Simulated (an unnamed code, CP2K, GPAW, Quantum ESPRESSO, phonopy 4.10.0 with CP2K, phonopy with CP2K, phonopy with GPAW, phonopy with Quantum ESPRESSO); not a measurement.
# TaAgTe3 (Pm-3m): frozen phonons in the unit cell, part 2 of 2

Is this structure of TaAgTe3 (Pm-3m) stable at the zone centre, and do the programs agree?

Quantum ESPRESSO 7.5; DFT PBEsol, scalar-relativistic, plane waves, PseudoDojo norm-conserving pseudopotentials (first level; the others are named where they enter).

So far, highest optical zone-centre mode (no LO-TO term) (cm⁻¹): step 5 (from forces to phonons, Quantum ESPRESSO PBEsol (own cell)) 202; step 8 (force constants by phonopy, GPAW LDA (own cell)) 212.

The structure was built from a prototype and need not be the compound's stable phase.

## Step 11: Displaced cells, CP2K GFN1-xTB

Extended tight binding keeps a minimal basis and fitted matrix elements, to save cost against DFT; its parameters were fitted to molecules.

This step: GFN1-xTB tight binding, periodic (CP2K 2026.2).

Input file forces.py:

```python
import os
import numpy as np
from ase.io import read, write
from ase.calculators.cp2k import CP2K
from glob import glob

INP = '''&FORCE_EVAL
 &DFT
  &QS
   METHOD xTB
   EPS_DEFAULT 1E-12
   &XTB
    GFN_TYPE 1
    DO_EWALD T
    CHECK_ATOMIC_CHARGES F
   &END
  &END
  &POISSON
   &EWALD
    EWALD_TYPE SPME
    ALPHA 1.0
    GMAX 75
   &END
  &END
  &KPOINTS
   SCHEME MONKHORST-PACK 8 8 8
   GAMMA_CENTERED T
  &END
  &SCF
   EPS_SCF 1E-6
   SCF_GUESS ATOMIC
   ADDED_MOS 10
   &DIAGONALIZATION
   &END
   &MIXING
    METHOD BROYDEN_MIXING
    ALPHA 0.2
    NBUFFER 10
   &END
   &SMEAR
    METHOD FERMI_DIRAC
    ELECTRONIC_TEMPERATURE 1160
   &END
  &END
 &END
&END'''

def calculator(label):
    return CP2K(command='mpirun -n 4 cp2k.psmp -s', label=label, xc=None, basis_set=None, basis_set_file=None, potential_file=None,
                pseudo_potential=None, cutoff=None, max_scf=200, poisson_solver=None, stress_tensor=False, print_level='MEDIUM', inp=INP)

forces = []
for name in sorted(glob('POSCAR-*')):
    atoms = read(name, format='vasp')
    atoms.calc = calculator(name.replace('POSCAR', 'disp'))
    forces.append(atoms.get_forces())
    print(name, 'energy', round(atoms.get_potential_energy(), 6), 'eV  largest force', round(float(abs(forces[-1]).max()), 5), 'eV/A', flush=True)
    atoms.calc.close()
np.save('forces.npy', np.array(forces))
```

Input file POSCAR:

```
Ag Ta Te
 1.0000000000000000
     5.3496461000000028    0.0000000000000000    0.0000000000000000
     0.0000000000000000    5.3496461000000028    0.0000000000000000
     0.0000000000000000    0.0000000000000000    5.3496461000000028
 Ag  Ta  Te 
   1   1   3
Direct
  0.0000000000000000  0.0000000000000000  0.0000000000000000
  0.5000000000000000  0.5000000000000000  0.5000000000000000
  0.5000000000000000  0.5000000000000000  0.0000000000000000
  0.5000000000000000  0.0000000000000000  0.5000000000000000
  0.0000000000000000  0.5000000000000000  0.5000000000000000
```

Input file displace.py:

```python
import phonopy
from phonopy.interface.calculator import read_crystal_structure, write_supercells_with_displacements

cell, info = read_crystal_structure('POSCAR', interface_mode='vasp')
ph = phonopy.Phonopy(cell, supercell_matrix=[1, 1, 1], primitive_matrix='P')
ph.generate_displacements(distance=0.03)
write_supercells_with_displacements('vasp', ph.supercell, ph.supercells_with_displacements)
ph.save('phonopy_disp.yaml')
print(len(ph.supercells_with_displacements), 'displaced supercells of', len(ph.supercell), 'atoms')
```

Started as:

```
python displace.py
python forces.py
```

Hardware: 4 MPI ranks of Arm Neoverse V1, shared host.

Worked out from the results:

- net force left over, by displaced cell: 0, 0, 0 eV/Å

The largest force components lie between 0.11 and 0.44 eV/Å.

## Step 12: Force constants by phonopy, CP2K GFN1-xTB

Input file phonons.py:

```python
import numpy as np
import phonopy

ph = phonopy.load('phonopy_disp.yaml', produce_fc=False, is_nac=False)
f = np.load('forces.npy')
ph.forces = f - f.mean(axis=1, keepdims=True)
ph.produce_force_constants()
ph.symmetrize_force_constants()
ph.run_qpoints([[0, 0, 0]])
print('THz', np.round(ph.qpoints.frequencies[0], 3))
ph.set_irreps([0, 0, 0], degeneracy_tolerance=0.05)
ph.show_irreps()
```

Started as:

```
python phonons.py
```

Numbers from this step:

| Property | Result |
| --- | --- |
| highest optical zone-centre mode (no LO-TO term) | 244.0 cm⁻¹ |
| lowest optical zone-centre mode | -112.0 cm⁻¹ |

No LO-TO term; unit eigenvectors of the mass-weighted matrix. The modes at Γ (shares of kinetic energy by element, %) (negative means imaginary):

```csv
mode,frequency (cm⁻¹),symmetry,Ag %,Ta %,Te %
1,-112.0,T1u,64,1,35
2,-112.0,T1u,64,1,35
3,-112.0,T1u,64,1,35
4,-77.1,T2u,0,0,100
5,-77.1,T2u,0,0,100
6,-77.1,T2u,0,0,100
7,-67.5,T1u,20,46,34
8,-67.5,T1u,20,46,34
9,-67.5,T1u,20,46,34
10,0.0,T1u,16,27,57
11,0.0,T1u,16,27,57
12,0.0,T1u,16,27,57
13,244.0,T1u,0,26,74
14,244.0,T1u,0,26,74
15,244.0,T1u,0,26,74
```

Displacements in mode 1 (-112.0 cm⁻¹), the largest set to 1:
```
Ag1  1.00 -0.01 -0.01
Ta2  0.12  0.00  0.00
Te3 -0.48  0.01  0.00
Te4 -0.48  0.00  0.00
Te5 -0.05  0.01  0.00
```

Displacements in mode 9 (-67.5 cm⁻¹), the largest set to 1:
```
Ag1 -0.86 -0.22 -0.31
Ta2  1.00  0.26  0.36
Te3 -0.61 -0.16  0.19
Te4 -0.61  0.14 -0.22
Te5  0.54 -0.16 -0.22
```

The highest optical mode goes from 202 cm⁻¹ in the first level to 244 cm⁻¹ in the same cell, which was relaxed with PBEsol and not with GFN1-xTB.

## Step 13: The two compared: Quantum ESPRESSO PBEsol PseudoDojo 74 (own cell) and CP2K GFN1-xTB

Numbers from this step:

| Item | Value |
| --- | --- |
| root-mean-square difference | 50.17 cm⁻¹ |
| largest difference | 77.77 cm⁻¹ |

Optical modes, paired by symmetry label. Frequencies side by side, by row:

```csv
q (reciprocal lattice),mode,Quantum ESPRESSO PBEsol PseudoDojo 74 (own cell) (cm⁻¹),CP2K GFN1-xTB (cm⁻¹)
0 0 0,1,-71.59,-77.12
0 0 0,2,-71.59,-77.12
0 0 0,3,-71.59,-77.12
0 0 0,4,-64.75,-112
0 0 0,5,-64.75,-112
0 0 0,6,-64.75,-112
0 0 0,10,10.26,-67.51
0 0 0,11,10.26,-67.51
0 0 0,12,10.26,-67.51
0 0 0,13,202.2,244
0 0 0,14,202.2,244
0 0 0,15,202.2,244
```

The largest difference on the solved modes is 77.8 cm⁻¹, 38 % of the first level's highest frequency, on a mode that goes from 10 to 68i cm⁻¹.

## Step 14: All levels side by side

Results are set side by side.

Optical modes at the zone centre, no LO-TO term. Levels:

```csv
level,volume (Å³/atom),highest (cm⁻¹),median (cm⁻¹),lowest optical (cm⁻¹),imaginary modes
Quantum ESPRESSO PBEsol PseudoDojo 74 (own cell),30.62,202.2,-27.2,-71.6,6
GPAW LDA 500 (own cell),29.49,212.2,-41.2,-70.5,9
CP2K GFN1-xTB,30.62,244,-72.3,-112,9
```

The highest mode spans 202.2 to 244.0 cm⁻¹ over the rows.

## Step 15: Results

| Quantity | Value |
| --- | --- |
| space group after relaxation | Pm-3m |
| highest and lowest optical mode, Quantum ESPRESSO PBEsol PseudoDojo 74 (own cell) | 202 and -72 cm⁻¹ |
| highest and lowest optical mode, GPAW LDA 500 (own cell) | 212 and -70 cm⁻¹ |
| highest and lowest optical mode, CP2K GFN1-xTB | 244 and -112 cm⁻¹ |
| highest optical zone-centre mode (no LO-TO term) (first level) | 202.2 cm⁻¹ |

**Reading.** With Quantum ESPRESSO PBEsol the optical modes of TaAgTe3 at the zone centre run from 72i to 202 cm⁻¹, so the structure is a saddle point at this level. In the first level's cell, CP2K GFN1-xTB misses Quantum ESPRESSO PBEsol PseudoDojo 74 by 25 % of its highest frequency (root mean square). Each in its own relaxed cell, GPAW LDA 500 misses Quantum ESPRESSO PBEsol PseudoDojo 74 by 6.3 % of its highest frequency (root mean square). GPAW LDA 500 (own cell) and CP2K GFN1-xTB stand 19 % apart by the same measure. Imaginary modes count as negative numbers here; near zero a small change of the force constants moves a frequency far, so these shares overstate differences in soft modes and another measure could rank the levels otherwise. The levels ran on unlike k meshes (6×6×6 and 8×8×8), which enters the differences in a metal. Where modes are paired by rank, a crossing of modes can hide larger changes than these shares show. No phonons were obtained from GPAW LDA dzp. Every level has imaginary modes at the zone centre, so this structure is a saddle point. Fitted and semiempirical models are trusted only near the systems that they were fitted to. These are harmonic frequencies at zero temperature: anharmonic shifts and linewidths and thermal expansion are left out. Spin-orbit coupling is left out, which can matter for the heavy elements here. In a metal the frequencies hang on the k mesh and the smearing, most of all near Kohn anomalies. The unnamed code's run uses PAW files made for PBE under another functional. The structure is a hypothetical one, built on a prototype. The electrons are smeared by 0.0999611 and 0.1 eV in the forces, which acts like an electron temperature; in a metal or semimetal, modes can move by several per cent with it and with the k mesh.

[Host names and launcher messages were left out of these logs when they were recorded.]

[Logs are printed without paths, hosts, clocks, repeated set-up lines and the standing remarks that a program may print on its own settings, such as how far it seeks lower states.]

[Hosts, paths, dates, database ids (printed as entryN), source tags and the programs' standing remarks are cut or masked in the printed files.]
